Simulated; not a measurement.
# Calculated records

Some values are withheld and marked by numbers in brackets.

```
! title: The perfect Fe wire along [100], 5 atoms a period
! method: DFT PBE, plane waves, PAW; relaxation of a wire's period; PAW set soft_1 (and 1 further level or step)
! program: unnamed code
! settings of one run: cutoff 420 eV, 1×1×29 k-mesh, Fermi-Dirac occupations, smearing width 0.05 eV, collinear spin, PAW set soft 1, starting moments 2.4 2.4 2.4 2.4 2.4 μB
! cost: 2 runs, 78 s in all on 4 threads of Arm Neoverse V2, shared host (the runs of this entry)
! notes: The run is spin-polarised, with a total moment of 14.90 μB a cell (absolute 15.30). Values taken over the cell’s volume include its vacuum. No search over magnetic orders was made; another may lie lower.
! cell length, PBE: 2.642 Å
! absolute moment, PBE: 15.3 μB
! ballistic conductance by band crossings, a lower bound, PBE: [1]
CELL_PARAMETERS angstrom
9.63000 0.00000 0.00000
0.00000 9.63000 0.00000
0.00000 0.00000 2.64217
ATOMIC_POSITIONS crystal
Fe 0.50000 0.50000 0.00000
Fe 0.35849 0.35849 0.50000
Fe 0.35849 0.64151 0.50000
Fe 0.64151 0.35849 0.50000
Fe 0.64151 0.64151 0.50000
```

Q: Give the missing entries.

[1] ballistic conductance by band crossings, a lower bound, PBE (Fe wire along [100], 5 atoms a period): 5 G₀. Under PBE the cell's length is 2.64 Å, the absolute moment is 15.34 μB a cell, and the bands cross the Fermi level 10 times between Γ and Z, which gives a perfect wire at least 5 G₀ (opposite crossings within one step of the path cancel in such a count).

[Logs are printed without paths, hosts, clocks, repeated set-up lines and the standing remarks that a program may print on its own settings, such as how far it seeks lower states.]

[Hosts, paths, dates, database ids (printed as entryN), source tags and the programs' standing remarks are cut or masked in the printed files.]
